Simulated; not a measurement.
## Quasiparticle gap of MgI2/MgI2 (1T bilayer)

Wanted: the fundamental gap of MgI2/MgI2 (1T bilayer) with a many-body correction, and what it costs.

Method: PBE, then G0W0 on it, plane waves, PAW.

This is a report of a sequence of runs, with most program output left out.

## (1) Set-up

The cell holds 6 atoms: 2 Mg and 4 I. Its edges and angles: a = 4.210 Å, b = 4.210 Å, c = 47.000 Å, α = 90.0°, β = 90.0°, γ = 120.0°. It derives from I2Mg1. Regions: layer 1 (MgI2), 3 atoms (1 Mg and 2 I); layer 2 (MgI2), 3 atoms (1 Mg and 2 I). Vacuum lies along c.

The start is a generated structure, not a measured one. At the settings of the band run the largest force is still 0.09 eV/Å. Spin-orbit coupling is left out unless a step names it. The default PAW set here is soft_2. Its files were made with PBE. The Coulomb interaction is cut off across the vacuum.

## (2) Relaxing the structure

A relaxation at this level of theory: leftover forces would pass straight into the levels.

This step: DFT, PBE-D3(BJ), plane waves, PAW.

input.yaml

```yaml
crystal:
  lattice:
    - [4.21, 0.0, 0.0]
    - [-2.105, 3.6459669499, 0.0]
    - [0.0, 0.0, 47.0]
  atoms:
    - { symbol: Mg, position: [0.0, 0.0, 0.4304255319] }
    - { symbol: I, position: [0.3333333333, 0.6666666667, 0.4659574468] }
    - { symbol: I, position: [0.6666666667, 0.3333333333, 0.3948936171] }
    - { symbol: Mg, position: [0.0, 0.0, 0.5695744681] }
    - { symbol: I, position: [0.6666666667, 0.3333333333, 0.6051063829] }
    - { symbol: I, position: [0.3333333333, 0.6666666667, 0.5340425532] }
  periodic: [true, true, false]
kpoints:
  mp_grid: { grid: [6, 6, 1] }
hamiltonian:
  xc: pbe
  dispersion: d3bj
scf:
  occupations: { method: fermi_dirac, width: 0.02 }
relax:
  f_tol: 0.01
  max_steps: 100
  cell: {}
```

Launch:

```
dft run input.yaml --threads 4 --pin off --max-ram 17510MiB --backend cpu --events-out ev --progress --plain --runs-dir out
```

It took 40 s on 4 threads of Arm Neoverse V1, shared host; peak memory 1.1 GiB.

Relaxation path:

| step | energy less that of the first step (eV) | largest force component (eV/Å) | volume (Å³) |
| --- | --- | --- | --- |
| 1 | 0.0000 | 1.4894 | 721.43 |
| 2 | -0.2851 | 0.2676 | 719.05 |
| 3 | -0.4061 | 0.1654 | 706.70 |
| 4 | -0.4510 | 0.1836 | 693.54 |
| 5 | -0.4710 | 0.0241 | 693.51 |
| 6 | -0.4717 | 0.0020 | 693.38 |
| 7* | -0.4710 | 0.0020 | 693.38 |

Relaxation steps marked * repeat the geometry before them on a plane-wave basis chosen anew for their cell, so energy and pressure can jump there.

Forces are held to the 12 operations that the run works with; a distortion that breaks them can't arise in this run.

| cell as run | before | after | change |
| --- | --- | --- | --- |
| a (Å) | 4.210 | 4.127 | -2.0 % |
| b (Å) | 4.210 | 4.127 | -2.0 % |

The atoms that moved most (Å, along periodic axes as changes of fractional coordinates times the final cell, across vacuum about the mean position):

| atom | dx | dy | dz | length |
| --- | --- | --- | --- | --- |
| I3 | 0.000 | 0.000 | -0.495 | 0.495 |
| I5 | 0.000 | 0.000 | 0.495 | 0.495 |
| Mg1 | 0.000 | 0.000 | -0.482 | 0.482 |
| Mg4 | 0.000 | 0.000 | 0.482 | 0.482 |
| I6 | 0.000 | 0.000 | 0.472 | 0.472 |
| I2 | 0.000 | 0.000 | -0.472 | 0.472 |

Final coordinates:

```xyz
6
Lattice="4.1273 0.0000 0.0000 -2.0637 3.5744 0.0000 0.0000 0.0000 47.0000" Properties=species:S:1:pos:R:3
Mg    0.0000    0.0000   19.7476
I     0.0000    2.3829   21.4284
I     2.0637    1.1915   18.0655
Mg    0.0000    0.0000   27.2524
I     2.0637    1.1915   28.9345
I     0.0000    2.3829   25.5716
```

## (3) Bands along the symmetry lines

Levels along a band path, at the cheap level, show where the edges lie and whether the meshes to come will hold them.

This step: DFT, PBE, plane waves, PAW.

The cell differs from the one that the last finished run ended in (c 47.000 → 44.900 Å).

input.yaml

```yaml
crystal:
  lattice:
    - [4.1273425794, 0.0, 0.0]
    - [-2.0636712897, 3.5743835239, 0.0]
    - [0.0, 0.0, 44.9]
  atoms:
    - { symbol: Mg, position: [0.0, 0.0, 0.4164287295] }
    - { symbol: I, position: [0.3333333333, 0.6666666667, 0.4538628034] }
    - { symbol: I, position: [0.6666666667, 0.3333333333, 0.3789632776] }
    - { symbol: Mg, position: [0.0, 0.0, 0.5835712705] }
    - { symbol: I, position: [0.6666666667, 0.3333333333, 0.6210367224] }
    - { symbol: I, position: [0.3333333333, 0.6666666667, 0.5461371966] }
  periodic: [true, true, false]
kpoints:
  mp_grid: { grid: [6, 6, 1] }
  band_path:
    path:
      - [0, 0, 0]
      - [0.5, 0, 0]
      - [0.3333333333333, 0.3333333333333, 0]
      - [0, 0, 0]
    npoints: 10
hamiltonian:
  xc: pbe
scf:
  occupations: { method: fermi_dirac, width: 0.02 }
  n_extra_bands: 6
output:
  eigenvalues: true
  forces: true
  stress: true
  write_density: true
  write_potential: true
  elf: true
  volumetric_format: npy
```

The job ended after 22 s (4 threads; peak memory 1.5 GiB).

Numbers from this step:

| Property | Result |
| --- | --- |
| filled bands | 44 |
| gap | 3.524 eV |
| valence top at | Γ |
| conduction bottom at | M |
| least direct gap | 3.951 eV |
| cell height | 44.90 Å |
| thickness between outer atoms | 10.87 Å |
| ionisation potential (top face) | 6.327 eV |
| electron affinity (top face) | 2.803 eV |

The gap is indirect, with the least direct gap 0.43 eV higher.

The electronic bands at the labelled points (eV, zero at the top of the highest nominally filled band):

| point | band 41 | band 42 | band 43 | band 44 | band 45 | band 46 | band 47 | band 48 |
| --- | --- | --- | --- | --- | --- | --- | --- | --- |
| Γ | -0.03 | -0.03 | 0.00 | 0.00 | 3.95 | 4.34 | 4.89 | 4.98 |
| halfway | -0.80 | -0.40 | -0.26 | -0.22 | 4.48 | 4.58 | 5.39 | 5.70 |
| M | -0.94 | -0.59 | -0.52 | -0.48 | 3.52 | 3.71 | 5.30 | 5.40 |
| halfway | -0.99 | -0.83 | -0.82 | -0.53 | 4.04 | 4.29 | 5.95 | 6.06 |
| K | -1.11 | -0.87 | -0.82 | -0.58 | 4.26 | 4.53 | 6.02 | 6.17 |
| halfway | -0.82 | -0.70 | -0.58 | -0.32 | 4.75 | 4.88 | 5.82 | 6.04 |
| Γ | -0.03 | -0.03 | 0.00 | 0.00 | 3.95 | 4.34 | 4.89 | 4.98 |

Electrostatic potential energy in the ca plane at fractional y = 0.000, with atoms of Mg within 0.2 Å of it. With pseudopotentials it is smooth inside the atoms' cores, unlike the true potential.

Ten even steps from '0' (-21 eV) to '9' (0 eV), each cell a mean:
```
99999999999999999999862000047899999999999851
99999999999999999999875200268899999999999874
99999999999999999998887655678889999999998876
99999999999999999987778777887778999999987778
99999999999999999876678888876668999999876678
99999999999999999876568888876567999999875578
99999999999999999987678888877678999999876678
99999999999999999988887766778889999999988877
99999999999999999999876422468899999999998875
99999999999999999999874000057899999999999862
99999999999999999999862000047899999999999851
```
Columns run along c (16.0 Å, from fractional 0.22 to 0.58 of the cell; values clipped at the 3rd and 97th percentile), rows up along a (4.1 Å). Atoms in or near the plane, at fractional coordinates: Mg at (0.42, 0.00).

Valence density in the ca plane at fractional y = 0.000, with atoms of Mg within 0.2 Å of it. It is the smooth field of the valence electrons, not physical close to the nuclei.

Values in units of 1e0 e/Å³, 6 rows by 16 columns, each cell a mean:
```
0.0 0.0 0.0 0.0 0.0 0.0 0.0 0.1 2.8 3.6 0.1 0.0 0.0 0.0 0.0 0.1
0.0 0.0 0.0 0.0 0.0 0.0 0.1 0.2 0.1 0.1 0.2 0.1 0.0 0.0 0.1 0.1
0.0 0.0 0.0 0.0 0.0 0.0 0.2 0.3 0.1 0.1 0.3 0.2 0.0 0.1 0.3 0.2
0.0 0.0 0.0 0.0 0.0 0.0 0.1 0.3 0.1 0.1 0.3 0.1 0.0 0.0 0.2 0.2
0.0 0.0 0.0 0.0 0.0 0.0 0.1 0.1 0.2 0.2 0.1 0.1 0.0 0.0 0.1 0.1
0.0 0.0 0.0 0.0 0.0 0.0 0.0 0.1 5.3 6.8 0.1 0.0 0.0 0.0 0.0 0.2
```
Columns run along c (16.0 Å, from fractional 0.22 to 0.58 of the cell), rows up along a (4.1 Å). Atoms in or near the plane, at fractional coordinates: Mg at (0.42, 0.00).

## (4) One-shot GW

G0W0 replaces the xc potential by the self-energy, built once from these orbitals. Only a window of levels is corrected, while the sums run over the empty bands that the input names.

This step: G0W0 on PBE, plane waves, PAW.

input.yaml, the sections that differ from step 3:

```yaml
kpoints:
  mp_grid: { grid: [3, 3, 1] }
scf:
  occupations: { method: fixed }
  convergence: { dr2_threshold: 1.0e-10 }
gw:
  n_empty_bands: 976
  ecut_chi: 75.0
  qp_bands: [v2, c2]
  qp_kpoints: band_edges
  screening: { model: contour_deformation }
# crystal, hamiltonian: as in step 3
# output: removed
```

Wall time 13 min (4 threads); peak memory 13 GiB.

Numbers from this step:

| Quantity | Value |
| --- | --- |
| bands summed | 1020 |
| plane waves in the screening matrix | 933 |
| q-points in the mesh | 9 |
| G0W0 gap on the mesh | 5.709 eV |
| k of the valence top | 0, 0, 0 |
| k of the conduction bottom | 0, 0, 0 |
| starting gap on the mesh | 3.938 eV |
| Z at the valence top | 0.7867 |
| Z at the conduction bottom | 0.8197 |
| least direct G0W0 gap on the computed points | 5.709 eV |

The gap on the mesh goes from 3.94 eV to 5.71 eV, a correction of +1.77 eV. Between the two edge states, bare exchange in place of the xc potential would open the gap by 6.86 eV, and correlation takes back 5.09 eV. The start differs from the 3.52 eV found before because this mesh misses an edge.

Limits: finite bands, cutoff and mesh; coarse mesh for a sheet; no spin-orbit coupling. v1 is the top filled band, c1 the lowest empty one. The levels before and after the correction (eV, zero at the valence-band top of each column):

|  | conduction bottom | valence top |
| --- | --- | --- |
| Kohn-Sham | 3.94 | 0.00 |
| G0W0 | 5.71 | 0.00 |

|  | level | occupation | energy (eV) |
| --- | --- | --- | --- |
| Kohn-Sham | Γ v2-v1 | 2 | 0.000 |
| Kohn-Sham | Γ c1 | 0 | 3.938 |
| Kohn-Sham | Γ c2 | 0 | 4.326 |
| G0W0 | Γ v2-v1 | 2 | 0.000 |
| G0W0 | Γ c1 | 0 | 5.709 |
| G0W0 | Γ c2 | 0 | 6.227 |

The parts of the quasiparticle energy at the two band edges (eV; QP = start + Σx + Σc − Vxc):

| run | edge | start | Σx | Σc | Vxc | Z | QP |
| --- | --- | --- | --- | --- | --- | --- | --- |
| G0W0 | valence top | -6.29 | -17.95 | 1.75 | -15.08 | 0.79 | -7.42 |
| G0W0 | conduction bottom | -2.36 | -6.52 | -3.34 | -10.51 | 0.82 | -1.71 |

## (5) Spin-orbit coupling

Spin-orbit coupling can split or shift the edges; a non-collinear run measures by how much.

This step: DFT, PBE with spin-orbit coupling, plane waves, PAW.

input.yaml, the sections that differ from step 4:

```yaml
kpoints:
  mp_grid: { grid: [6, 6, 1] }
  band_path:
    path: [[0.0, 0.0, 0.0], [0.5, 0.0, 0.0], [0.3333333333, 0.3333333333, 0.0]]
    npoints: 1
scf:
  occupations: { method: fixed }
  n_extra_bands: 12
magnetization:
  noncollinear: true
  spin_orbit: true
output:
  eigenvalues: true
  forces: true
  stress: true
# crystal, hamiltonian: as in step 4
# gw: removed
```

Elapsed: 89 s, on 4 threads; peak memory 4.2 GiB; 5.9 min of CPU time.

Numbers from this step:

- gap: 3.168 eV
- valence top at: Γ
- conduction bottom at: M
- least direct gap: 3.597 eV
- cell height: 44.90 Å
- thickness between outer atoms: 10.87 Å
- ionisation potential (top face): 5.960 eV
- electron affinity (top face): 2.792 eV

The gap stands −0.36 eV against PBE.

With spin-orbit coupling the PBE gap goes from 3.524 eV to 3.168 eV, a change of −0.356 eV, read at the same corners and edge points and on the mesh. Added to the G0W0 gap, 5.709 eV, it gives 5.354 eV.

## (6) Results

```json
{
  "PBE gap": "3.52 eV, indirect",
  "G0W0 gap on the mesh": "5.71 eV, from k = Γ to k = Γ",
  "with the spin-orbit change": "5.35 eV",
  "GW settings": "3×3×1 mesh, 976 empty bands, screening to 75 eV",
  "known limits": "not at the basis limit; coarse mesh for a sheet"
}
```

What this shows: The starting gap on the GW mesh lies 0.41 eV above that of the first step, which used other files or more points, so the gap over the zone is lower by roughly that much. The correction moves the gap on the mesh from 3.94 eV to 5.71 eV (+1.77 eV): the valence edge shifts by −1.12 eV and the conduction edge by +0.65 eV on the run's own scale; in a sheet such absolute shifts are far from their band limit. Z is 0.79 and 0.82 at the edges, as usual for well-defined quasiparticles. The GW step took 13 min, about 37 times the 22 s of the PBE step. The run is at finite bands, cutoff and mesh; with a second rung (438 bands and 41 eV gave 5.51 eV, 1020 bands and 75 eV 5.71 eV), a line in one over the bands estimates the limit at 5.86 eV on this mesh. The mesh in the plane is coarse for a sheet; gap and any exciton binding can still move on denser ones.

[Paths, hosts, dates, memory and timing lines, banners, echoed tables and standing remarks are left out of the program output.]

[Logs are printed without paths, hosts, clocks, repeated set-up lines and the standing remarks that a program may print on its own settings, such as how far it seeks lower states.]

[Runs of the session that timed out or met a known fault of the program may be left out.]

[Cells called generated may have been cut or substituted from an entry of the Crystallography Open Database or the Materials Project.]

[Hosts, paths, dates, database ids (printed as entryN), source tags and the programs' standing remarks are cut or masked in the printed files.]
